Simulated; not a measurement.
**Ge, the end x = 1 of the diamond Si-Ge line (64 atoms): from LDA to hybrid functionals**

Aim: see how levels and forces of Ge, the end x = 1 of the diamond Si-Ge line (64 atoms) change from semilocal to hybrid functionals, and at what cost.

Calculated with an electronic-structure code; Kohn-Sham DFT, PBE, PAW (set soft_2), plane waves.

Report form: the programs' logs are mostly left out.

**1. The starting structure**

The cell holds 64 atoms: 64 Ge. Its edges and angles: a = 11.520 Å, b = 11.520 Å, c = 11.520 Å, α = 90.0°, β = 90.0°, γ = 90.0°. It derives from Ge. Diamond Si-Ge: 64 atoms, 64 of 64 Si sites given to Ge at random, cell and internal coordinates interpolated linearly between the end members (Vegard's rule); not relaxed, displaced by a Gaussian of 0.02 Å. Lattice constants are starting values near those of PBE.

What the set-up can't give: The host structure and its lattice constant were typed by rule, without a check against the phase diagram. Only the Γ point is sampled, in a cell whose shortest periodic width is 12 Å.

**2. Plane-wave single point**

The first run fixes the reference, at a cutoff of 420 eV.

Input file input.yaml:

```yaml
crystal:
  lattice:
    - [11.52, 0.0, 0.0]
    - [0.0, 11.52, 0.0]
    - [0.0, 0.0, 11.52]
  atoms:
    - { symbol: Ge, position: [0.99928, 0.9999, 0.99629] }
    - { symbol: Ge, position: [0.12785, 0.12189, 0.12354] }
    - { symbol: Ge, position: [0.00087, 0.24784, 0.24816] }
    - { symbol: Ge, position: [0.12342, 0.37596, 0.37898] }
    - { symbol: Ge, position: [0.25007, 0.99806, 0.25094] }
    - { symbol: Ge, position: [0.37397, 0.12497, 0.37704] }
    - { symbol: Ge, position: [0.2487, 0.25002, 0.99848] }
    - { symbol: Ge, position: [0.37473, 0.37545, 0.12328] }
[... 52 atom lines left out ...]
    - { symbol: Ge, position: [0.75232, 0.50053, 0.74921] }
    - { symbol: Ge, position: [0.87589, 0.62644, 0.87609] }
    - { symbol: Ge, position: [0.74748, 0.74941, 0.50062] }
    - { symbol: Ge, position: [0.87608, 0.87667, 0.62632] }
kpoints:
  mp_grid: { grid: [1, 1, 1] }
hamiltonian:
  xc: pbe
scf:
  occupations: { method: fermi_dirac, width: 0.05 }
output:
  forces: true
  stress: true
  populations: true
  dos:
    method: { smearing: { sigma: 0.08 } }
    de: 0.1
    projected: { site_lists: { Ge: [Ge] } }
  eigenvalues: true
  write_density: true
  write_potential: true
  volumetric_format: npy
```

Command:

```bash
$ dft run input.yaml --threads 4 --pin off --max-ram 8192MiB --backend cpu --events-out ev --progress --plain --runs-dir out
```

Run time: 17 s. Hardware: 4 threads of Intel Xeon 6975P-C (Granite Rapids), shared host; peak memory 2.3 GiB; 61 s of CPU time.

Numbers from this run:

```
free energy                             : -274870.4399 eV
free energy per atom                    : -4294.8506 eV/atom
SCF cycles                              : 9
pressure                                : 2.273 GPa
r.m.s. force component                  : 0.2308 eV/Å
longest force                           : 0.8554 eV/Å
Fermi energy                            : 7.883 eV
levels partly filled by over 2 per cent : 7
spilling of the projection              : 0.001346
```

The r.m.s. force component of 0.23 eV/Å and the pressure of 2.3 GPa set the scale for the differences below.

**3. Functional HSE06**

HSE06 mixes in a quarter of exact exchange at short range, which counters self-interaction, at a higher cost.

This step: Kohn-Sham DFT, HSE06, PAW (set soft_2), plane waves.

Edit input.yaml of step 2 so:

```diff
@@ -10,3 +10,3 @@
 hamiltonian:
-  xc: pbe
+  xc: hse06
 scf:
@@ -22,4 +22 @@
   eigenvalues: true
-  write_density: true
-  write_potential: true
-  volumetric_format: npy
```

Elapsed: 6.9 min, on 4 threads; peak memory 6.1 GiB.

The program notes that the gap was narrow in the semilocal warm-up, the exchange threshold is loose for the stress and the SCF threshold is loose for the stress.

Forces differ from the reference by 60 meV/Å r.m.s., 26 % of their size; the pressure by -4.8 GPa. It took 6.9 min and 35 cycles; the reference's time can't be set against it, since the two runs asked for unlike analyses.

Read from the output:

```yaml
free_energy: -274925.6469 eV
free_energy_per_atom: -4295.7132 eV/atom
scf_cycles: 35
pressure: -2.504 GPa
r_m_s_force_component: 0.2753 eV/Å
longest_force: 0.9811 eV/Å
fermi_energy: 7.805 eV
spacing_of_highest_filled_and_lowest_empty_level: 0.3598 eV
levels_partly_filled_by_over_2_per_cent: 1
spilling_of_the_projection: 0.001467
```

Length of the force by element:

```
element  coordination  atoms  mean length of the force (eV/Å)  spread   least   most
     Ge           all     64                            0.433   0.198  0.0903  0.981
```

The mean of these charges, 0.021 e, is only the charge that the projection spills.

Löwdin charges by element (they lack the spilled electrons, 0.021 e an atom on average):

```
element  coordination  atoms  mean charge (e)  spread   least    most
     Ge           all     64           0.0205  0.0043  0.0093  0.0281
```

States in the cell by windows of 1 eV, zero at the Fermi level; the larger projections on atomic orbitals stand beside the total:

```
from (eV)  to (eV)  total  Ge p  Ge s
      -10       -9   36.0  12.3  23.6
       -9       -8    8.0   5.0   2.9
       -8       -7   22.6  10.4  12.1
       -7       -6    1.4   0.6   0.7
       -6       -5   12.0   5.1   6.8
       -5       -4   44.7  43.3   1.1
       -4       -3   15.3  15.1   0.1
       -3       -2   24.0  23.9   0.0
       -2       -1   40.0  39.8   0.0
       -1        0    6.0   5.9   0.0
        0        1   10.1   3.0   6.8
        1        2   23.9  15.8   6.2
        2        3   27.0  18.4   7.0
        3        4   15.0   8.9   3.7
        4        5   40.1  28.2   7.1
```

The curve was stored every 0.100 eV, coarse against its broadening of 0.08 eV, so these counts are rough.

Between -26 and -10 eV lie 46 more states.

The stored curve holds about 256 of the 896 electrons; the rest, give or take the few that broadening carries across the Fermi level, lie in deeper levels below its range.

The levels nearest the highest filled one (over half full), pooled over k-points and spins:

```
level less the highest filled one (eV)  occupation
                                 -1.42           2
                                 -1.41           2
                                 -1.39           2
                               -0.0631        1.99
                               -0.0317        1.98
                                     0        1.96
                                 0.360       0.071
                                 0.630           0
                                 0.638           0
                                 0.654           0
                                 0.663           0
                                  1.27           0
```

**4. Functional r2SCAN (500 eV)**

The meta-GGA r2SCAN uses the kinetic energy density as well as the density and its gradient. Besides, the cutoff goes from 420 to 500 eV.

This step: Kohn-Sham DFT, r2SCAN, PAW (set soft_2), plane waves.

Edit input.yaml of step 3 so:

```diff
@@ -10,3 +10,3 @@
 hamiltonian:
-  xc: hse06
+  xc: r2scan
 scf:
```

Wall time 49 s (4 threads); peak memory 4.8 GiB.

Forces differ from the reference by 21 meV/Å r.m.s., 9.3 % of their size; the pressure by -3.4 GPa. It took 49 s and 8 cycles; the reference's time can't be set against it, since the two runs asked for unlike analyses.

**5. Functional LDA**

LDA has no gradient correction and tends to overbind.

This step: Kohn-Sham DFT, LDA, PAW (set soft_2), plane waves.

Edit input.yaml of step 4 so:

```diff
@@ -10,3 +10,3 @@
 hamiltonian:
-  xc: r2scan
+  xc: lda
 scf:
```

It took 16 s on 4 threads; peak memory 2.2 GiB.

Forces differ from the reference by 31 meV/Å r.m.s., 13 % of their size; the pressure by -4.1 GPa.

**6. Functional PBEsol**

PBEsol restores the gradient expansion of exchange for slowly varying densities and usually gives shorter bonds in solids than PBE.

This step: Kohn-Sham DFT, PBEsol, PAW (set soft_2), plane waves.

Edit input.yaml of step 5 so:

```diff
@@ -10,3 +10,3 @@
 hamiltonian:
-  xc: lda
+  xc: pbesol
 scf:
```

Wall time 18 s (4 threads); peak memory 2.3 GiB.

Forces differ from the reference by 16 meV/Å r.m.s., 6.8 % of their size; the pressure by -2.5 GPa.

**7. A run with a doubtful setting**

The input is spoilt on purpose; the run shows how that looks.

This step: Kohn-Sham DFT, PBE, PAW (set soft_2), localised support functions (medium).

input.yaml, the sections that differ from step 6:

```yaml
hamiltonian:
  xc: pbe
scf:
  occupations: { method: fermi_dirac, width: 0.05 }
  eigensolver: { kind: { support_functions: { accuracy: medium, radius: 1.5 } } }
  max_iter: 50
output:
  forces: true
# crystal, kpoints: as in step 6
```

Elapsed: 0.58 s, on 4 threads; peak memory 0.25 GiB.

The program refuses radii under 4.09 Å for these atoms at this level.

**8. Another setting: scf.eigensolver.kind = "davidson"**

Changed here: scf.eigensolver.kind = "davidson".

This step: Kohn-Sham DFT, PBE, PAW (set soft_2), plane waves.

input.yaml, the sections that differ from step 7:

```yaml
scf:
  occupations: { method: fermi_dirac, width: 0.05 }
  eigensolver: { kind: davidson }
output:
  forces: true
  stress: true
  populations: intrinsic
  dos:
    method: { smearing: { sigma: 0.1 } }
    de: 0.1
    projected: { site_lists: { Ge: [Ge] } }
  eigenvalues: true
# crystal, kpoints, hamiltonian: as in step 7
```

Run time: 30 s. Hardware: 4 threads; peak memory 2.7 GiB; 1.8 min of CPU time.

Forces differ from the reference by 0.004 meV/Å r.m.s., 0.0019 % of their size. It took 30 s and 10 cycles; the reference's time can't be set against it, since the two runs asked for unlike analyses.

**9. All settings compared**

Each row is set against the plane-wave reference (Kohn-Sham DFT, PBE, PAW (set soft_2), plane waves; r.m.s. force component 0.231 eV/Å). Energies are set beside the reference only for runs with its functional, potentials and electron count. Times are for 4 threads of Intel Xeon 6975P-C (Granite Rapids), shared host. The reference's time includes grids, which some other runs skip.

```
                              run  Δ force, r.m.s. (meV/Å)  share of r.m.s. force (%)  Δ energy (meV/atom)  Δ pressure (GPa)  cycles     time  host memory (GiB)
                        reference                        -                          -                    -                 -       9     17 s                2.3
                 functional HSE06                     59.9                       26.0                    -             -4.78      35  6.9 min                6.1
       functional r2SCAN (500 eV)                     21.5                       9.29                    -             -3.43       8     49 s                4.8
                   functional LDA                     30.6                       13.3                    -             -4.14       9     16 s                2.2
                functional PBEsol                     15.8                       6.84                    -             -2.51       9     18 s                2.3
scf.eigensolver.kind = "davidson"                    0.004                     0.0019                    0                 0      10     30 s                2.7
```

**10. What the reference run shows**

With the settings judged, the reference run is read for its physics.

Length of the force by element:

```
element  coordination  atoms  mean length of the force (eV/Å)  spread  least   most
     Ge           all     64                            0.362   0.170  0.079  0.855
```

The mean of these charges, 0.019 e, is only the charge that the projection spills.

Löwdin charges by element (they lack the spilled electrons, 0.019 e an atom on average):

```
element  coordination  atoms  mean charge (e)  spread   least    most
     Ge           all     64           0.0188  0.0031  0.0124  0.0248
```

States in the cell by windows of 1 eV, zero at the Fermi level; the larger projections on atomic orbitals stand beside the total:

```
from (eV)  to (eV)  total  Ge p  Ge s
      -14      -13    0.0   0.0   0.0
      -13      -12    2.0   0.0   2.0
      -12      -11   12.0   2.8   9.1
      -11      -10   32.0   7.9  24.0
      -10       -9    0.0   0.0   0.0
       -9       -8   36.0  11.8  24.1
       -8       -7    8.0   4.8   3.1
       -7       -6   24.0  10.4  13.4
       -6       -5    0.0   0.0   0.0
       -5       -4   12.0   4.6   7.3
       -4       -3   48.2  46.6   1.2
       -3       -2   13.2  13.1   0.0
       -2       -1   62.6  62.3   0.0
       -1        0    5.8   2.6   3.1
        0        1   23.7  14.8   7.4
        1        2   34.0  23.3   9.2
        2        3   18.5  12.6   3.8
        3        4   17.0  14.1   0.4
```

The curve was stored every 0.100 eV, coarse against its broadening of 0.08 eV, so these counts are rough.

Between -25 and -14 eV lie 640 more states.

The levels nearest the highest filled one (over half full), pooled over k-points and spins:

```
level less the highest filled one (eV)  occupation
                                -0.868           2
                                -0.855           2
                                -0.847           2
                                -0.830           2
                                -0.818           2
                                     0        2.00
                                 0.421       0.862
                                 0.441       0.677
                                 0.444       0.648
                                 0.457       0.535
                                 0.465       0.475
                                 0.471       0.438
```

[end of part 1 of 2]

[Logs are printed without paths, hosts, clocks, repeated set-up lines and the standing remarks that a program may print on its own settings, such as how far it seeks lower states.]

[Hosts, paths, dates, database ids (printed as entryN), source tags and the programs' standing remarks are cut or masked in the printed files.]
